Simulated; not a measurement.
# A breaking trace: (CH2)4 chain with thiolate ends, between Au (111) faces with adatoms

Aim: conductance and force as the electrodes are drawn apart.

Program: an electronic-structure code. Level of theory: DFT PBE, plane waves, PAW; relaxation of a junction, electrodes held but for their tips, in the first sound run; inputs show where later runs differ. Results are calculated unless marked as measured.

### 1. The starting structure

The cell holds 61 atoms: 47 Au, 2 S, 4 C and 8 H. Cell: a = 8.825 Å, b = 8.825 Å, c = 22.679 Å, α = 90.0°, β = 90.0°, γ = 60.0°. Regions: lower lead, 28 atoms (28 Au); bridge, 14 atoms (2 S, 4 C and 8 H); upper lead, 19 atoms (19 Au). The structure is stacked along c, and the current runs across the ab planes.

### 2. Relaxing the junction, displacement -1.2 Å

The bridge and the electrodes' tips relax, while 45 atoms stay at the lead's spacing, so that the ends still repeat as a lead. The trace starts at a displacement of -1.2 Å from the geometry as built.

File input.yaml:

```yaml
crystal:
  lattice:
    - [8.8246926292, 0.0, 0.0]
    - [4.4123463146, 7.6424079975, 0.0]
    - [0.0, 0.0, 22.6791582704]
  atoms:
    - { symbol: Au, position: [0.833333333, 0.833333333, 0.0] }
    - { symbol: Au, position: [0.833333333, 0.166666667, 0.0] }
    - { symbol: Au, position: [0.833333333, 0.5, 0.0] }
    - { symbol: Au, position: [0.166666667, 0.833333333, 0.0] }
    - { symbol: Au, position: [0.166666667, 0.166666667, 0.0] }
    - { symbol: Au, position: [0.166666667, 0.5, 0.0] }
    - { symbol: Au, position: [0.5, 0.833333333, 0.0] }
    - { symbol: Au, position: [0.5, 0.166666667, 0.0] }
    - { symbol: Au, position: [0.5, 0.5, 0.0] }
    - { symbol: Au, position: [0.944444444, 0.944444444, 0.105902393] }
    - { symbol: Au, position: [0.944444444, 0.277777778, 0.105902393] }
    - { symbol: Au, position: [0.944444444, 0.611111111, 0.105902393] }
    - { symbol: Au, position: [0.277777778, 0.944444444, 0.105902393] }
    - { symbol: Au, position: [0.277777778, 0.277777778, 0.105902393] }
    - { symbol: Au, position: [0.277777778, 0.611111111, 0.105902393] }
    - { symbol: Au, position: [0.611111111, 0.944444444, 0.105902393] }
    - { symbol: Au, position: [0.611111111, 0.277777778, 0.105902393] }
    - { symbol: Au, position: [0.611111111, 0.611111111, 0.105902393] }
    - { symbol: Au, position: [0.055555556, 0.055555556, 0.211804785] }
    - { symbol: Au, position: [0.055555556, 0.388888889, 0.211804785] }
    - { symbol: Au, position: [0.055555556, 0.722222222, 0.211804785] }
    - { symbol: Au, position: [0.388888889, 0.055555556, 0.211804785] }
    - { symbol: Au, position: [0.388888889, 0.388888889, 0.211804785] }
    - { symbol: Au, position: [0.388888889, 0.722222222, 0.211804785] }
    - { symbol: Au, position: [0.722222222, 0.055555556, 0.211804785] }
    - { symbol: Au, position: [0.722222222, 0.388888889, 0.211804785] }
    - { symbol: Au, position: [0.722222222, 0.722222222, 0.211804785] }
    - { symbol: Au, position: [0.5, 0.5, 0.292656671] }
    - { symbol: S, position: [0.583803433, 0.563111426, 0.382369783] }
    - { symbol: C, position: [0.43934202, 0.522130042, 0.410514317] }
    - { symbol: C, position: [0.46510299, 0.547825771, 0.475556605] }
    - { symbol: C, position: [0.339501764, 0.518571328, 0.514290935] }
    - { symbol: C, position: [0.352565787, 0.550131374, 0.579879688] }
    - { symbol: S, position: [0.55610274, 0.383474409, 0.61261721] }
    - { symbol: H, position: [0.304291308, 0.611782554, 0.414563887] }
    - { symbol: H, position: [0.467295443, 0.388265398, 0.402449274] }
    - { symbol: H, position: [0.60086279, 0.456657793, 0.48825607] }
    - { symbol: H, position: [0.441322263, 0.680876788, 0.482939451] }
    - { symbol: H, position: [0.360470475, 0.386394672, 0.507295522] }
    - { symbol: H, position: [0.205034898, 0.609613802, 0.500027532] }
    - { symbol: H, position: [0.245116916, 0.549002616, 0.603625381] }
    - { symbol: H, position: [0.340653827, 0.678391106, 0.586896019] }
    - { symbol: Au, position: [0.5, 0.5, 0.707343329] }
    - { symbol: Au, position: [0.277777778, 0.277777778, 0.788195215] }
    - { symbol: Au, position: [0.277777778, 0.611111111, 0.788195215] }
    - { symbol: Au, position: [0.277777778, 0.944444444, 0.788195215] }
    - { symbol: Au, position: [0.611111111, 0.277777778, 0.788195215] }
    - { symbol: Au, position: [0.611111111, 0.611111111, 0.788195215] }
    - { symbol: Au, position: [0.611111111, 0.944444444, 0.788195215] }
    - { symbol: Au, position: [0.944444444, 0.277777778, 0.788195215] }
    - { symbol: Au, position: [0.944444444, 0.611111111, 0.788195215] }
    - { symbol: Au, position: [0.944444444, 0.944444444, 0.788195215] }
    - { symbol: Au, position: [0.388888889, 0.388888889, 0.894097607] }
    - { symbol: Au, position: [0.388888889, 0.722222222, 0.894097607] }
    - { symbol: Au, position: [0.388888889, 0.055555556, 0.894097607] }
    - { symbol: Au, position: [0.722222222, 0.388888889, 0.894097607] }
    - { symbol: Au, position: [0.722222222, 0.722222222, 0.894097607] }
    - { symbol: Au, position: [0.722222222, 0.055555556, 0.894097607] }
    - { symbol: Au, position: [0.055555556, 0.388888889, 0.894097607] }
    - { symbol: Au, position: [0.055555556, 0.722222222, 0.894097607] }
    - { symbol: Au, position: [0.055555556, 0.055555556, 0.894097607] }
kpoints:
  mp_grid: { grid: [2, 2, 1] }
scf:
  occupations: { method: fermi_dirac, width: 0.1 }
hamiltonian:
  xc: pbe
relax:
  constraints:
    - { sites: [0, 1, 2, 3, 4, 5, 6, 7, 8, 9, 10, 11, 12, 13, 14, 15, 16, 17, 18, 19, 20, 21, 22, 23, 24, 25, 26, 43, 44, 45, 46, 47, 48, 49, 50, 51, 52, 53, 54, 55, 56, 57, 58, 59, 60] }
  f_tol: 0.05
  max_steps: 45
```

Run with:

```console
> dft run input.yaml --threads 16 --pin off --max-ram 61440MiB --backend cuda --events-out ev --progress --plain --runs-dir out --max-vram 78GiB
```

Numbers of over 12 decimals in the logs are rounded to 6 here.

Log:

```text
Engine: dft, aarch64-unknown-linux-gnu
Pseudopotentials: kind: paw
Pseudopotential: Au, paw, valence charge 19, recommended cutoff 420 eV (normal), Au.paw
Pseudopotential: S, paw, valence charge 6, recommended cutoff 420 eV (normal), S.paw
Pseudopotential: C, paw, valence charge 4, recommended cutoff 420 eV (normal), C.paw
Pseudopotential: H, paw, valence charge 1, recommended cutoff 420 eV (normal), H.paw
Functional definition: PBE
  parameter kappa = 0.804
  parameter beta = 0.066725
  exchange = pbe_x(kappa = kappa, mu = beta*pi^2/3)
  correlation = pbe_c(beta = beta)
[...]
Crystal: 61 atoms, lattice volume = 1529.526 Å³
Basis set: ecut = 420 eV, 29925 PW (Γ), exchange–correlation on 120×120×320 points (8 copies of the dense FFT grid, shifted against one another)
Bands: 558, of which v1, the nominal top of the filled ones, is band 465 counted from 1 (464 counted from 0)
Symmetry: 1 space group operations
Space group: P1 (ITA 1), of the structure as read, at distance tolerance 1.2e-4 Å
k-points: 4
Non-local potential: Au, projectors of the file, l = 0: 3, l = 1: 2, l = 2: 2, l = 3: 1
Non-local potential: S, projectors of the file, l = 0: 2, l = 1: 2, l = 2: 2
Non-local potential: C, projectors of the file, l = 0: 2, l = 1: 2, l = 2: 1
Non-local potential: H, projectors of the file, l = 0: 2, l = 1: 1
PAW form: soft (Blöchl's): semilocal exchange-correlation on the pseudo side does not see the compensation charge
PAW one-centre angular grid: Au, 590 points (default); XC on 64 Gauss nodes
PAW one-centre angular grid: S, 110 points (default); XC on 64 Gauss nodes
PAW one-centre angular grid: C, 110 points (default); XC on 64 Gauss nodes
PAW one-centre angular grid: H, 110 points (default); XC on 64 Gauss nodes
Initial density: superposition of atomic densities (neutral atoms: chi_scale 0, normalization atom), corrected by the library's trained network
Initial wavefunctions: pseudopotential atomic-orbital guess
[...]
Functional: x = pbe(κ = 0.804, μ = 0.219515), c = pbe(β = 0.066725)
SCF iter   1: F=—  HF=-620944.359740 eV  |F-HF|=—  |Δ(HF+E_count)|=         —  Δρ=4.31e-3  dr2=4.41e0  ethr=1.77e-3  ⟨swp⟩=6.0  Hψ=8523  notcnv=0  defer=79
preconditioner: auto → LDOS  [metal: Δε(μ)=0.013 eV  Ē_g=8.970 eV  σ=0.100 eV  W_gap=0.03  n_scr=414 (ndim 8)  ℏωp=22.3 eV  f_vac=0.352  D(μ)=34.11/eV (n_scr^D=212)  β→1.0]
SCF iter   2: F=—  HF=-620944.159201 eV  |F-HF|=—  |Δ(HF+E_count)|=   2.01e-1  Δρ=2.45e-3  dr2=1.78e-1  ethr=4.75e-4  ⟨swp⟩=1.8  Hψ=2572  notcnv=0  defer=262
[...]
SCF iter   7: F=-620944.152255 eV  HF=-620944.152270 eV  |F-HF|=1.51e-5  |Δ(HF+E_count)|=   1.70e-5  Δρ=1.57e-5  dr2=1.67e-5  ethr=6.73e-9  ⟨swp⟩=2.8  Hψ=7234  notcnv=0
SCF 1 converged in 7 iterations: F = -620944.152255 eV  dr2 = 1.67e-5
  greatest PAW one-centre occupation: 1.000 electrons in one spin orbital (limit 2), on the Au atom at site 0 (counted from 0), in its partial waves of l = 0
relax step   1: F+E_penalty+E_count = -620944.15225498 eV  Δ(F+E_penalty+E_count) = +0.000e0 eV  max|allowed force component| = 4.547e0 eV/Å  Δτ_max = 0.0000 Å  (7 SCF iters, dr2 threshold 6.25e-5 eV, accepted)
[...]
preconditioner: auto → LDOS  [metal: Δε(μ)=0.133 eV  Ē_g=9.045 eV  σ=0.100 eV  W_gap=0.30  n_scr=414 (ndim 8)  ℏωp=22.3 eV  f_vac=0.351  D(μ)=30.75/eV (n_scr^D=186)  β→1.0]
[...]
SCF 2 converged in 6 iterations: F = -620945.561551 eV  dr2 = 8.42e-6
relax step   2: F+E_penalty+E_count = -620945.56155055 eV  Δ(F+E_penalty+E_count) = -1.409e0 eV  max|allowed force component| = 2.917e0 eV/Å  Δτ_max = 0.2000 Å  (6 SCF iters, dr2 threshold 1.00e-4 eV, accepted)
[...]
SCF 3 converged in 6 iterations: F = -620946.099271 eV  dr2 = 9.43e-6
relax step   3: F+E_penalty+E_count = -620946.09927113 eV  Δ(F+E_penalty+E_count) = -5.377e-1 eV  max|allowed force component| = 1.314e0 eV/Å  Δτ_max = 0.1947 Å  (6 SCF iters, dr2 threshold 1.00e-4 eV, accepted)
[... from here on, the SCF cycles and remarks between the steps are left out ...]
relax step   4: F+E_penalty+E_count = -620946.27806243 eV  Δ(F+E_penalty+E_count) = -1.788e-1 eV  max|allowed force component| = 6.512e-1 eV/Å  Δτ_max = 0.1935 Å  (6 SCF iters, dr2 threshold 1.00e-4 eV, accepted)
relax step   5: F+E_penalty+E_count = -620946.40922234 eV  Δ(F+E_penalty+E_count) = -1.312e-1 eV  max|allowed force component| = 1.939e-1 eV/Å  Δτ_max = 0.1940 Å  (6 SCF iters, dr2 threshold 8.60e-5 eV, accepted)
relax step   6: F+E_penalty+E_count = -620946.50763667 eV  Δ(F+E_penalty+E_count) = -9.841e-2 eV  max|allowed force component| = 1.567e-1 eV/Å  Δτ_max = 0.1948 Å  (6 SCF iters, dr2 threshold 3.33e-6 eV, accepted)
relax step   7: F+E_penalty+E_count = -620946.59989500 eV  Δ(F+E_penalty+E_count) = -9.226e-2 eV  max|allowed force component| = 9.928e-2 eV/Å  Δτ_max = 0.1925 Å  (9 SCF iters, accepted)
relax step   8: F+E_penalty+E_count = -620946.68243943 eV  Δ(F+E_penalty+E_count) = -8.254e-2 eV  max|allowed force component| = 1.077e-1 eV/Å  Δτ_max = 0.1920 Å  (6 SCF iters, dr2 threshold 3.96e-6 eV, accepted)
relax step   9: F+E_penalty+E_count = -620946.75701024 eV  Δ(F+E_penalty+E_count) = -7.457e-2 eV  max|allowed force component| = 3.022e-1 eV/Å  Δτ_max = 0.1985 Å  (6 SCF iters, dr2 threshold 4.66e-6 eV, accepted)
relax step  10: F+E_penalty+E_count = -620946.81473503 eV  Δ(F+E_penalty+E_count) = -5.772e-2 eV  max|allowed force component| = 2.420e-1 eV/Å  Δτ_max = 0.1944 Å  (6 SCF iters, dr2 threshold 9.14e-5 eV, accepted)
relax step  11: F+E_penalty+E_count = -620946.86990679 eV  Δ(F+E_penalty+E_count) = -5.517e-2 eV  max|allowed force component| = 9.124e-2 eV/Å  Δτ_max = 0.1912 Å  (6 SCF iters, dr2 threshold 3.76e-5 eV, accepted)
relax step  12: F+E_penalty+E_count = -620946.89507887 eV  Δ(F+E_penalty+E_count) = -2.517e-2 eV  max|allowed force component| = 1.004e-1 eV/Å  Δτ_max = 0.1949 Å  (9 SCF iters, accepted)
relax step  13: F+E_penalty+E_count = -620946.90292792 eV  Δ(F+E_penalty+E_count) = -7.849e-3 eV  max|allowed force component| = 6.013e-2 eV/Å  Δτ_max = 0.1481 Å  (8 SCF iters, accepted)
relax step  14: F+E_penalty+E_count = -620946.90454911 eV  Δ(F+E_penalty+E_count) = -1.621e-3 eV  max|allowed force component| = 5.194e-2 eV/Å  Δτ_max = 0.0373 Å  (7 SCF iters, accepted)
[...]
relax step  15: F+E_penalty+E_count = -620946.90562467 eV  Δ(F+E_penalty+E_count) = -1.076e-3 eV  max|allowed force component| = 1.399e-2 eV/Å  Δτ_max = 0.0431 Å  (7 SCF iters, accepted)
[...]
F+E_penalty+E_count = -620946.90562467 eV   max|allowed force component| = 1.399e-2 eV/Å
  atoms:
    - { symbol: Au, position: [0.833333, 0.833333, 0.0] }
    - { symbol: Au, position: [0.833333, 0.166667, 0.0] }
    - { symbol: Au, position: [0.833333, 0.5, 0.0] }
    - { symbol: Au, position: [0.166666667, 0.833333, 0.0] }
    - { symbol: Au, position: [0.166666667, 0.166667, 0.0] }
    - { symbol: Au, position: [0.166666667, 0.5, 0.0] }
    - { symbol: Au, position: [0.500000, 0.833333, 0.0] }
    - { symbol: Au, position: [0.5, 0.166667, 0.0] }
    - { symbol: Au, position: [0.5, 0.5, 0.0] }
    - { symbol: Au, position: [0.944444, 0.944444, 0.105902] }
    - { symbol: Au, position: [0.944444, 0.277778, 0.105902] }
    - { symbol: Au, position: [0.944444, 0.611111, 0.105902] }
    - { symbol: Au, position: [0.277778, 0.944444, 0.105902] }
    - { symbol: Au, position: [0.277777778, 0.277778, 0.105902] }
    - { symbol: Au, position: [0.277777778, 0.611111, 0.105902] }
    - { symbol: Au, position: [0.611111111, 0.944444, 0.105902] }
    - { symbol: Au, position: [0.611111111, 0.277778, 0.105902] }
    - { symbol: Au, position: [0.611111111, 0.611111, 0.105902] }
    - { symbol: Au, position: [0.055556, 0.055555556, 0.211805] }
    - { symbol: Au, position: [0.055556, 0.388889, 0.211805] }
    - { symbol: Au, position: [0.055556, 0.722222, 0.211805] }
    - { symbol: Au, position: [0.388888889, 0.055555556, 0.211805] }
    - { symbol: Au, position: [0.388888889, 0.388889, 0.211805] }
    - { symbol: Au, position: [0.388889, 0.722222, 0.211805] }
    - { symbol: Au, position: [0.722222, 0.055555556, 0.211805] }
    - { symbol: Au, position: [0.722222, 0.388889, 0.211805] }
    - { symbol: Au, position: [0.722222, 0.722222, 0.211805] }
    - { symbol: Au, position: [0.494264, 0.509019, 0.307637] }
    - { symbol: S, position: [0.513296, 0.532305, 0.406579] }
    - { symbol: C, position: [0.312901, 0.548994, 0.437252] }
    - { symbol: C, position: [0.310623, 0.578319, 0.503636] }
    - { symbol: C, position: [0.165215, 0.563382, 0.534969] }
    - { symbol: C, position: [0.172123, 0.576407, 0.602143] }
    - { symbol: S, position: [0.373375, 0.388820, 0.631683] }
    - { symbol: H, position: [0.198546, 0.656521, 0.415470] }
    - { symbol: H, position: [0.313494, 0.426667, 0.427770] }
    - { symbol: H, position: [0.437368, 0.480634, 0.522414] }
    - { symbol: H, position: [0.296839, 0.707443, 0.512284] }
    - { symbol: H, position: [0.173303, 0.438303, 0.523313] }
    - { symbol: H, position: [0.035634, 0.667618, 0.520061] }
    - { symbol: H, position: [0.061137, 0.573407, 0.622815] }
    - { symbol: H, position: [0.166942, 0.698646, 0.615074] }
    - { symbol: Au, position: [0.497472, 0.502443, 0.693405] }
    - { symbol: Au, position: [0.277777778, 0.277778, 0.788195215] }
    - { symbol: Au, position: [0.277777778, 0.611111, 0.788195215] }
    - { symbol: Au, position: [0.277778, 0.944444, 0.788195215] }
    - { symbol: Au, position: [0.611111111, 0.277778, 0.788195215] }
    - { symbol: Au, position: [0.611111111, 0.611111, 0.788195215] }
    - { symbol: Au, position: [0.611111111, 0.944444, 0.788195215] }
    - { symbol: Au, position: [0.944444, 0.277778, 0.788195215] }
    - { symbol: Au, position: [0.944444, 0.611111, 0.788195215] }
    - { symbol: Au, position: [0.944444, 0.944444, 0.788195215] }
    - { symbol: Au, position: [0.388888889, 0.388889, 0.894098] }
    - { symbol: Au, position: [0.388889, 0.722222, 0.894098] }
    - { symbol: Au, position: [0.388888889, 0.055555556, 0.894098] }
    - { symbol: Au, position: [0.722222, 0.388889, 0.894098] }
    - { symbol: Au, position: [0.722222, 0.722222, 0.894098] }
    - { symbol: Au, position: [0.722222, 0.055555556, 0.894098] }
    - { symbol: Au, position: [0.055556, 0.388889, 0.894098] }
    - { symbol: Au, position: [0.055556, 0.722222, 0.894098] }
    - { symbol: Au, position: [0.055556, 0.055555556, 0.894098] }
```

It took 24 s on 1 × NVIDIA GB200 with 16 threads of Arm Neoverse V2, shared host; peak memory 1.7 GiB; 67 s of CPU time.

This run has no spin polarisation although its electron count is odd.

The steps of the relaxation:

| step | energy less that of the first step (eV) | largest force component (eV/Å) |
| --- | --- | --- |
| 1 | 0.0000 | 4.5467 |
| 2 | -1.4093 | 2.9166 |
| 3 | -1.9470 | 1.3137 |
| 4 | -2.1258 | 0.6512 |
| 5 | -2.2570 | 0.1939 |
| 6 | -2.3554 | 0.1567 |
| 7 | -2.4476 | 0.0993 |
| 8 | -2.5302 | 0.1077 |
| 9 | -2.6048 | 0.3022 |
| 10 | -2.6625 | 0.2420 |
| 11 | -2.7177 | 0.0912 |
| 12 | -2.7428 | 0.1004 |
| 13 | -2.7507 | 0.0601 |
| 14 | -2.7523 | 0.0519 |
| 15 | -2.7534 | 0.0140 |

The atoms that moved most (Å):

| atom | dx | dy | dz | length |
| --- | --- | --- | --- | --- |
| S34 | -1.589 | 0.041 | 0.432 | 1.647 |
| H41 | -1.516 | 0.187 | 0.435 | 1.588 |
| H42 | -1.444 | 0.155 | 0.639 | 1.586 |
| C33 | -1.476 | 0.201 | 0.505 | 1.573 |
| H37 | -1.337 | 0.183 | 0.775 | 1.556 |
| H39 | -1.423 | 0.397 | 0.363 | 1.521 |
| C32 | -1.340 | 0.342 | 0.469 | 1.461 |
| C31 | -1.229 | 0.233 | 0.637 | 1.403 |

This step gave:

* energy at zero smearing: -620946.4046 eV

The largest force component on a free atom ends at 0.014 eV/Å, under the limit of 0.05. 

[end of part 1 of 6]

[Logs are printed without paths, hosts, clocks, repeated set-up lines and the standing remarks that a program may print on its own settings, such as how far it seeks lower states.]

[Hosts, paths, dates, database ids (printed as entryN), source tags and the programs' standing remarks are cut or masked in the printed files.]
